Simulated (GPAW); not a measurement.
## Core-hole calculation of the Ti K edge in BaTiO3 (Pm-3m)

What does one-electron theory with a core hole give for the Ti K edge of BaTiO3 (Pm-3m)?

Main program and level: GPAW 26.7.0; X-ray absorption from dipole matrix elements to empty bands, plane-wave PAW PBE+U.

## 1. Starting point

The structure is cubic, space group Pm-3m (No. 221). The conventional cell has a = 4.006 Å, b = 4.006 Å, c = 4.006 Å, α = 90.00°, β = 90.00°, γ = 90.00°. Nearest to Ba lie 12 O at 2.83 Å. Nearest to Ti lie 6 O at 2.00 Å. O has 2 Ti at 2.00 Å and 4 Ba at 2.83 Å nearest. Farther neighbours and most contacts between anions are not listed.

Coordinates:

```xyz
5
Lattice="4.0060 0.0000 0.0000 0.0000 4.0060 0.0000 0.0000 0.0000 4.0060" Properties=species:S:1:pos:R:3 pbc="T T T"
Ba    2.0030    2.0030    2.0030
Ti    0.0000    0.0000    0.0000
O     0.0000    0.0000    2.0030
O     0.0000    2.0030    0.0000
O     2.0030    0.0000    0.0000
```

## 2. The field without a hole

A plain self-consistent run shows whether there is a gap, which decides the set-up of the core-hole run.

scf.py

```python
import numpy as np
from ase import Atoms
from ase.parallel import parprint, paropen
from gpaw import GPAW, PW, FermiDirac, Mixer, MixerDif, setup_paths
from gpaw.test import gen
setup_paths.insert(0, '.')
gen('Ti', name='nch1s', xcname='PBE', corehole=(1, 0, 0), write_xml=True)
from gpaw.mpi import world
world.barrier()

atoms = Atoms('BaTiO3',
    cell=[[4.006, 0, 0],
     [0, 4.006, 0],
     [0, 0, 4.006]],
    scaled_positions=[[0.5, 0.5, 0.5],
     [0, 0, 0],
     [0, 0, 0.5],
     [0, 0.5, 0],
     [0.5, 0, 0]],
    pbc=True)
atoms.calc = calc = GPAW(legacy_gpaw=True, mode=PW(500), xc='PBE', setups={'Ti': ':d,4', 1: 'nch1s:d,4'},
    kpts={'size': (6, 6, 6), 'gamma': True}, occupations=FermiDirac(0.05),
    charge=0, mixer=Mixer(0.05, 8, 50), maxiter=150,
    convergence={'density': 0.0001}, txt='scf.txt')
energy = atoms.get_potential_energy() + calc.get_reference_energy()
ef = calc.get_fermi_level()
out = dict(energy=energy, fermi=ef, forces=atoms.get_forces().tolist())
parprint(f'all-electron energy {energy:.4f} eV, Fermi level {ef:.4f} eV')
ev = np.array([[calc.get_eigenvalues(k, s) for k in range(len(calc.get_ibz_k_points()))] for s in range(calc.get_number_of_spins())])
out['homo'], out['lumo'], out['counts'] = ev[ev < ef].max(), ev[ev > ef].min(), sorted(set((ev < ef).sum((0, 2)).tolist()))
out['filled'] = (ev[:, 0] < ef).sum(1).tolist()
import json
with paropen('out.json', 'w') as f:
    json.dump(out, f)
```

Started as:

```bash
OMP_NUM_THREADS=1 mpirun -n 4 gpaw python scf.py
```

Numbers of over 12 decimals in the logs are rounded to 6 here.

The log of the run:

```text
Input parameters:
  convergence: {density: 0.0001}
  kpts: {gamma: True,
         size: (6, 6, 6)}
  maxiter: 150
  mixer: {backend: pulay,
          beta: 0.05,
          method: separate,
          nmaxold: 8,
          weight: 50}
  mode: {ecut: 500.0,
         name: pw}
  occupations: {fixmagmom: False,
                name: fermi-dirac,
                width: 0.05}
  setups: {1: nch1s:d,4,
           Ti: :d,4}
  xc: PBE

Initialize ...

[... PAW data sets ...]

Reference energy: -250624.414163  # eV

Spin-paired calculation

[... convergence settings ...]
Symmetries present (total): 48
  [... symmetry matrices ...]

216 k-points: 6 x 6 x 6 Monkhorst-Pack grid + [1/12,1/12,1/12]
20 k-points in the irreducible part of the Brillouin zone
       k-points in crystal coordinates                weights
   0:     0.00000000    0.00000000    0.00000000          1/216
   1:     0.16666667    0.00000000    0.00000000          6/216
   2:     0.16666667    0.16666667    0.00000000         12/216
   3:     0.16666667    0.16666667    0.16666667          8/216
   4:     0.33333333    0.00000000    0.00000000          6/216
   5:     0.33333333    0.16666667    0.00000000         24/216
   6:     0.33333333    0.16666667    0.16666667         24/216
   7:     0.33333333    0.33333333    0.00000000         12/216
   8:     0.33333333    0.33333333    0.16666667         24/216
   9:     0.33333333    0.33333333    0.33333333          8/216
          ...
  19:     0.50000000    0.50000000    0.50000000          1/216

Wave functions: Plane wave expansion
  Cutoff energy: 500.000 eV
  Number of coefficients (min, max): 1614, 1654
  Pulay-stress correction: 0.000000 eV/Ang^3 (de/decut=0.000000)
  Using FFTW library
  Wavefunction extrapolation:
    Improved wavefunction reuse through dual PAW basis

Occupation numbers: Fermi-Dirac:
  width: 0.0500  # eV

Eigensolver
   Davidson(niter=2)

Densities:
  Coarse grid: 21*21*21 grid
  Fine grid: 42*42*42 grid
  Total Charge: 0.000000

Density mixing:
  Method: separate
  Backend: pulay
  Linear mixing parameter: 0.05
  old densities: 8
  Width of damping distribution: 1.1
  Damping of long wavelength oscillations: 50

[... Hamiltonian set-up ...]
Number of atoms: 5
Number of atomic orbitals: 30
Number of bands in calculation: 28
Number of valence electrons: 40
Bands to converge: occupied

... initialized

Initializing position-dependent things.

Density initialized from atomic densities
Creating initial wave functions:
  28 bands from LCAO basis set

Positions:
   0 Ba     2.003000    2.003000    2.003000    ( 0.0000,  0.0000,  0.0000)
   1 Ti     0.000000    0.000000    0.000000    ( 0.0000,  0.0000,  0.0000)
   2 O      0.000000    0.000000    2.003000    ( 0.0000,  0.0000,  0.0000)
   3 O      0.000000    2.003000    0.000000    ( 0.0000,  0.0000,  0.0000)
   4 O      2.003000    0.000000    0.000000    ( 0.0000,  0.0000,  0.0000)

Unit cell:
           periodic     x           y           z      points  spacing
  1. axis:    yes    4.006000    0.000000    0.000000    21     0.1908
  2. axis:    yes    0.000000    4.006000    0.000000    21     0.1908
  3. axis:    yes    0.000000    0.000000    4.006000    21     0.1908

  Lengths:   4.006000   4.006000   4.006000
  Angles:   90.000000  90.000000  90.000000

Effective grid spacing dv^(1/3) = 0.1908

iter:   1   -41.691778
iter:   2   -39.808051   -0.86  -0.93
iter:   3   -35.498750   -0.78  -1.00
iter:   4   -35.502830   -2.07  -1.37
iter:   5   -35.734483   -1.71  -1.41
iter:   6   -36.009740   -1.41  -1.66
iter:   7   -35.972090   -2.84  -1.59
iter:   8   -35.549398   -2.07  -1.60
iter:   9   -35.530400   -2.32  -1.99
iter:  10   -35.512752   -3.72  -2.38
iter:  11   -35.510395   -3.62  -2.86
iter:  12   -35.518790c  -3.67  -3.26
iter:  13   -35.511122c  -4.02  -2.53
iter:  14   -35.510353c  -4.51  -3.11
iter:  15   -35.510387c  -6.03  -3.84
iter:  16   -35.510345c  -5.84  -3.65
iter:  17   -35.510342c  -6.39  -4.05c
iter:  18   -35.510343c  -7.30  -4.77c
iter:  19   -35.510342c  -7.45c -4.68c

Converged after 19 iterations.

Dipole moment: (0.000000, 0.000000, 0.000000) |e|*Ang

Energy contributions relative to reference atoms: (reference = -250624.414163)

Kinetic:        +33.866218
Potential:      -35.533695
External:        +0.000000
XC:             -34.135107
Entropy (-ST):   -0.000000
Local:           +0.292242
SIC:             +0.000000
--------------------------
Free energy:    -35.510342
Extrapolated:   -35.510342

Showing only first 2 kpts
 Kpt  Band  Eigenvalues  Occupancy
  0    18      7.61980    2.00000
  0    19      7.61983    2.00000
  0    20     10.14347    0.00000
  0    21     10.14347    0.00000

  1    18      7.45318    2.00000
  1    19      7.45321    2.00000
  1    20     10.18996    0.00000
  1    21     10.64269    0.00000

Fermi level: 9.06043

Gap: 2.342 eV
Transition (v -> c):
  (s=0, k=19, n=19, [0.50, 0.50, 0.50]) -> (s=0, k=0, n=20, [0.00, 0.00, 0.00])
Direct/indirect transitions are different
Direct gap: 2.524 eV
Transition at: (s=0, k=0, n=19, [0.00, 0.00, 0.00])

Forces in eV/Ang:
  0 Ba    0.00000    0.00000    0.00000
  1 Ti    0.00000    0.00000    0.00000
  2 O     0.00000    0.00000    0.00000
  3 O     0.00000    0.00000    0.00000
  4 O     0.00000    0.00000    0.00000
Scalar-relativistic atomic PBE calculation for Ti (Titanium, Z=22)
Core hole in 1s state (1s occupation: 2.0)
600 radial gridpoints.
|------------------------------------------------|
|------------------------------------------------|
[... the atom generator's iteration count ...]

Energy contributions:
-------------------------
Kinetic:     +860.511654
XC:           -41.917692
Potential:  -1672.060769
-------------------------
Total:       -853.466807

state      eigenvalue         ekin         rmax
-----------------------------------------------
1s^2.0 :  -178.884102   236.117456        0.046
2s^2.0 :   -19.728922    40.906723        0.269
2p^6.0 :   -16.326572    39.665249        0.220
3s^2.0 :    -2.301366     8.380954        0.869
3p^6.0 :    -1.428160     7.112963        0.902
3d^2.0 :    -0.156485     3.683416        0.981
4s^2.0 :    -0.164137     0.832643        2.921
4p^0.0 :    -0.053893     0.437167        3.813
-----------------------------------------------
(units: Bohr and Hartree)

Generating PAW setup
Kinetic energy of the core from tauc = 796.397006
Cutoffs:
rc(s)=2.400
rc(p)=2.000
rc(d)=2.000
rc(vbar)=1.800
rc(comp)=2.300
rc(nct)=2.400

Kinetic energy of the core states: 792.039849
Charge: 0.0
Core electrons: 10.0
Valence electrons: 12.0
Pseudo-core charge: 0.000001
Shape function alpha=1.890
Pseudo-electron charge 6.356241
state    eigenvalue         norm
--------------------------------
3s(2) :    -2.301366     0.296262
4s(2) :    -0.164137     0.992018
3p(6) :    -1.428160     0.433832
4p(0) :    -0.053893     0.982293
3d(2) :    -0.156485     0.588344
*d    :     0.843515
--------------------------------

Diagonalizing with gridspacing h=0.050

state   all-electron     PAW
-------------------------------
3s:      -2.301366    -2.301666
3p:      -1.428160    -1.428851
3d:      -0.156485    -0.156983
*f:                    0.063889
-------------------------------
all-electron energy -250659.9245 eV, Fermi level 9.0604 eV
```

Wall time 8.3 s (4 MPI ranks of Arm Neoverse V2, shared host); peak memory 0.19 GiB; 33 s of CPU time.

The mesh shows a gap of 2.34 eV, so the hole is first treated in a charged cell, without the excited electron.

## 3. Spectrum without a core hole, Ti atom 2

Without a hole the spectrum is the empty density of states of the right symmetry on the absorber, weighted by matrix elements. It needs only the small cell and serves as the baseline. The data set with a hole of occupation 0 only carries the core orbital.

The absorber has 6 O at 2.00 Å (octahedral, site symmetry m-3m).

xas.py

```python
import numpy as np
from ase import Atoms
from ase.parallel import parprint, paropen
from gpaw import GPAW, PW, FermiDirac, Mixer, MixerDif, setup_paths
from gpaw.test import gen
setup_paths.insert(0, '.')
gen('Ti', name='nch1s', xcname='PBE', corehole=(1, 0, 0), write_xml=True)
from gpaw.mpi import world
world.barrier()

atoms = Atoms('BaTiO3',
    cell=[[4.006, 0, 0],
     [0, 4.006, 0],
     [0, 0, 4.006]],
    scaled_positions=[[0.5, 0.5, 0.5],
     [0, 0, 0],
     [0, 0, 0.5],
     [0, 0.5, 0],
     [0.5, 0, 0]],
    pbc=True)
atoms.calc = calc = GPAW(legacy_gpaw=True, mode=PW(500), xc='PBE', setups={'Ti': ':d,4', 1: 'nch1s:d,4'},
    kpts={'size': (6, 6, 6), 'gamma': True}, occupations=FermiDirac(0.02),
    charge=0, mixer=Mixer(0.05, 8, 50), maxiter=150,
    convergence={'density': 0.0001}, txt='scf.txt')
energy = atoms.get_potential_energy() + calc.get_reference_energy()
ef = calc.get_fermi_level()
out = dict(energy=energy, fermi=ef, forces=atoms.get_forces().tolist())
parprint(f'all-electron energy {energy:.4f} eV, Fermi level {ef:.4f} eV')
ev = np.array([[calc.get_eigenvalues(k, s) for k in range(len(calc.get_ibz_k_points()))] for s in range(calc.get_number_of_spins())])
out['homo'], out['lumo'], out['counts'] = ev[ev < ef].max(), ev[ev > ef].min(), sorted(set((ev < ef).sum((0, 2)).tolist()))
out['filled'] = (ev[:, 0] < ef).sum(1).tolist()

from ase.units import Ha
from gpaw.xas import dipole_matrix_elements
nb = int(calc.get_number_of_electrons() / 2) + 47
top, nb = nb, nb + 8 + nb // 12
nscf = calc.fixed_density(kpts={'size': (5, 5, 5), 'gamma': True}, nbands=nb,
    convergence={'bands': top, 'eigenstates': 1e-5}, maxiter=60, txt='nscf.txt')
cell = atoms.cell.array
ops = [cell.T @ U.T @ np.linalg.inv(cell.T) for U in nscf.wfs.kd.symmetry.op_scc]
filled = [20]  # bands filled in the ground state, by spin
E = np.arange(-25, 34, 0.1)
fwhm = np.interp(E, [4, 25], [0.94, 3.5])
Y, X, zero, highest = 0, 0, 1e9, 1e9
for spin in range(nscf.get_number_of_spins()):
    wfs = nscf.wfs
    A = dipole_matrix_elements(wfs.setups[1])
    eps = np.zeros((wfs.kd.nibzkpts, nb))
    d = np.zeros((3, A.shape[1], wfs.kd.nibzkpts, nb), complex)
    for kpt in wfs.kpt_u:
        if kpt.s == spin and 1 in kpt.P_ani:
            eps[kpt.k] = kpt.eps_n * Ha
            d[:, :, kpt.k] = (kpt.weight * wfs.nspins / 2) ** 0.5 * np.inner(A, kpt.P_ani[1])
    world.sum(eps)
    world.sum(d)
    T = np.einsum('amkn,bmkn->abkn', d, d.conj()).real
    T = sum(np.einsum('ai,ijkn,bj->abkn', R, T, R) for R in ops) / len(ops)
    empty = np.ones_like(eps, bool) & (np.arange(nb) >= filled[spin])
    zero, highest = min(zero, eps[empty].min()), min(highest, eps[:, top - 1].min())
    lines = [(eps, T, empty)] if spin == 0 else lines + [(eps, T, empty)]
for eps, T, empty in lines:
    f = np.einsum('aakn->akn', T).reshape(3, -1)
    x = eps.ravel() - zero
    w = np.interp(x, E, fwhm) / 2.35482
    g = np.exp(-0.5 * ((E[:, None] - x) / w) ** 2) / (w * (2 * np.pi) ** 0.5)
    Y = Y + (f * empty.ravel()) @ g.T
    X = X + (f * ~empty.ravel()) @ g.T
out.update(E=E.round(2).tolist(), xas=Y.tolist(), xes=X.tolist(), zero=zero, valid=highest - zero, nk=len(eps), nb=nb)
for i in range(0, len(E), 10):
    parprint(f'{E[i]:7.2f}', *(f'{v:10.3e}' for v in Y[:, i]))
import json
with paropen('out.json', 'w') as f:
    json.dump(out, f)
```

Started as:

```bash
OMP_NUM_THREADS=1 mpirun -n 4 gpaw python xas.py
```

The log of the run:

```text
Input parameters:
  convergence: {density: 0.0001}
  kpts: {gamma: True,
         size: (6, 6, 6)}
  maxiter: 150
  mixer: {backend: pulay,
          beta: 0.05,
          method: separate,
          nmaxold: 8,
          weight: 50}
  mode: {ecut: 500.0,
         name: pw}
  occupations: {fixmagmom: False,
                name: fermi-dirac,
                width: 0.02}
  setups: {1: nch1s:d,4,
           Ti: :d,4}
[...]
*d    :     0.843515
--------------------------------

Diagonalizing with gridspacing h=0.050

state   all-electron     PAW
-------------------------------
3s:      -2.301366    -2.301666
3p:      -1.428160    -1.428851
3d:      -0.156485    -0.156983
*f:                    0.063889
-------------------------------
all-electron energy -250659.9245 eV, Fermi level 8.8363 eV
[...]
32.00  4.875e-07  4.875e-07  4.875e-07
  33.00  4.619e-07  4.619e-07  4.619e-07
[key lines of the parts left out:]
Converged after 19 iterations.
Dipole moment: (0.000000, -0.000000, 0.000000) |e|*Ang
Free energy:    -35.510342
Fermi level: 8.83631
```

It took 13 s on 4 MPI ranks; peak memory 0.21 GiB.

The Ti K spectrum, Ti atom 2, no core hole (energy from the lowest empty level; intensity scaled to a mean of 1 over the first 20 eV):

```csv
E (eV),intensity
-2.0,0.00
-1.4,0.00
-0.8,0.00
-0.2,0.00
0.4,0.01
1.0,0.03
1.6,0.07
2.2,0.14
2.8,0.34
3.4,0.46
4.0,0.34
4.6,0.33
5.2,0.25
5.8,0.19
6.4,0.17
7.0,0.12
7.6,0.09
8.2,0.11
8.8,0.16
9.4,0.22
10.0,0.33
10.6,0.73
11.2,1.41
11.8,1.95
12.4,2.13
13.0,2.12
13.6,2.06
14.2,1.98
14.8,1.91
15.4,1.83
16.0,1.78
16.6,1.86
17.2,2.01
17.8,2.10
18.4,2.06
19.0,1.93
19.6,1.81
20.2,1.77
20.8,1.79
21.4,1.81
22.0,1.81
22.6,1.83
23.2,1.91
23.8,2.04
24.4,2.14
25.0,2.19
25.6,2.15
26.2,2.05
26.8,1.91
27.4,1.75
28.0,1.61
28.6,1.49
29.2,1.43
29.8,1.41
30.4,1.40
31.0,1.40
31.6,1.38
```

Main maxima below 30 eV (height): 3.2 eV (0.48), 12.6 eV (2.14), 17.9 eV (2.11) and 25.0 eV (2.19). A K edge sees empty p states. The weak features of the first eV are p character mixed into the empty d bands; the main 4p edge lies above them.

The same matrix elements for filled bands give the Ti K emission of Ti atom 2 (ground-state approximation; energy from the lowest empty level, largest value 1):

```csv
E (eV),emission
-24.00,0.00
-23.25,0.00
-22.50,0.00
-21.75,0.00
-21.00,0.00
-20.25,0.00
-19.50,0.10
-18.75,0.62
-18.00,0.30
-17.25,0.01
-16.50,0.00
-15.75,0.00
-15.00,0.00
-14.25,0.00
-13.50,0.00
-12.75,0.01
-12.00,0.01
-11.25,0.00
-10.50,0.00
-9.75,0.00
-9.00,0.00
-8.25,0.00
-7.50,0.01
-6.75,0.09
-6.00,0.35
-5.25,0.98
-4.50,0.37
-3.75,0.17
-3.00,0.14
-2.25,0.02
-1.50,0.00
-0.75,0.00
0.00,0.00
0.75,0.00
1.50,0.00
2.25,0.00
3.00,0.00
```

Emission maxima: -18.6 eV (0.70) and -5.2 eV (1.00).

## 4. Supercell without a hole, the energy reference

The photon energy needs a difference of total energies, so the cell and mesh of the coming hole run are first run without a hole.

Edit scf.py of step 2 so:

```diff
@@ -10,14 +10,29 @@
 
-atoms = Atoms('BaTiO3',
-    cell=[[4.006, 0, 0],
-     [0, 4.006, 0],
-     [0, 0, 4.006]],
-    scaled_positions=[[0.5, 0.5, 0.5],
+atoms = Atoms('Ba4Ti4O12',
+    cell=[[4.006, 4.006, 4.006],
+     [-4.006, 4.006, -4.006],
+     [-4.006, 4.006, 4.006]],
+    scaled_positions=[[0.5, 0, 0],
+     [0, 0.5, 0],
+     [0.5, 0.5, 0.5],
+     [0, 0, 0.5],
      [0, 0, 0],
-     [0, 0, 0.5],
-     [0, 0.5, 0],
-     [0.5, 0, 0]],
+     [0.5, 0.5, 0],
+     [0, 0.5, 0.5],
+     [0.5, 0, 0.5],
+     [0, 0.75, 0.25],
+     [0.5, 0.25, 0.25],
+     [0, 0.25, 0.75],
+     [0.5, 0.75, 0.75],
+     [0.25, 0.25, 0],
+     [0.75, 0.75, 0],
+     [0.25, 0.75, 0.5],
+     [0.75, 0.25, 0.5],
+     [0.25, 0, 0.75],
+     [0.75, 0.5, 0.75],
+     [0.25, 0.5, 0.25],
+     [0.75, 0, 0.25]],
     pbc=True)
-atoms.calc = calc = GPAW(legacy_gpaw=True, mode=PW(500), xc='PBE', setups={'Ti': ':d,4', 1: 'nch1s:d,4'},
-    kpts={'size': (6, 6, 6), 'gamma': True}, occupations=FermiDirac(0.05),
+atoms.calc = calc = GPAW(legacy_gpaw=True, mode=PW(500), xc='PBE', setups={'Ti': ':d,4', 4: 'nch1s:d,4'},
+    kpts={'size': (3, 3, 3), 'gamma': True}, occupations=FermiDirac(0.02),
     charge=0, mixer=Mixer(0.05, 8, 50), maxiter=150,
```

Started as:

```bash
OMP_NUM_THREADS=1 mpirun -n 4 gpaw python scf.py
```

The log of the run:

```text
Input parameters:
  convergence: {density: 0.0001}
  kpts: {gamma: True,
         size: (3, 3, 3)}
  maxiter: 150
  mixer: {backend: pulay,
          beta: 0.05,
          method: separate,
          nmaxold: 8,
          weight: 50}
  mode: {ecut: 500.0,
         name: pw}
  occupations: {fixmagmom: False,
                name: fermi-dirac,
                width: 0.02}
  setups: {4: nch1s:d,4,
           Ti: :d,4}
[...]
4s(2) :    -0.164137     0.992018
3p(6) :    -1.428160     0.433832
4p(0) :    -0.053893     0.982293
3d(2) :    -0.156485     0.588344
*d    :     0.843515
--------------------------------

Diagonalizing with gridspacing h=0.050

state   all-electron     PAW
-------------------------------
3s:      -2.301366    -2.301666
3p:      -1.428160    -1.428851
3d:      -0.156485    -0.156983
*f:                    0.063889
-------------------------------
all-electron energy -1002639.6714 eV, Fermi level 8.8358 eV
[key lines of the parts left out:]
Converged after 22 iterations.
Dipole moment: (-0.000000, -0.000000, -0.000000) |e|*Ang
Free energy:   -142.016195
Fermi level: 8.83579
```

Elapsed: 36 s, on 4 MPI ranks; peak memory 0.37 GiB.

Reference energy: -1002639.671 eV with the cores included.

(Part 1 of 3 ends here.)

[Banner, clock and machine lines of the logs are left out without a mark of their own.]

[Logs are printed without paths, hosts, clocks, repeated set-up lines and the standing remarks that a program may print on its own settings, such as how far it seeks lower states.]

[Hosts, paths, dates, database ids (printed as entryN), source tags and the programs' standing remarks are cut or masked in the printed files.]

[Lists of maxima count a maximum above −3 eV only where it reaches 4 % of the highest in the window and stands out from its surroundings by 2 % of it (1.5 % where it reaches 55 %); shoulders and weaker maxima are passed over, and of the rest the first, up to two pre-edge ones and the few strongest are named.]
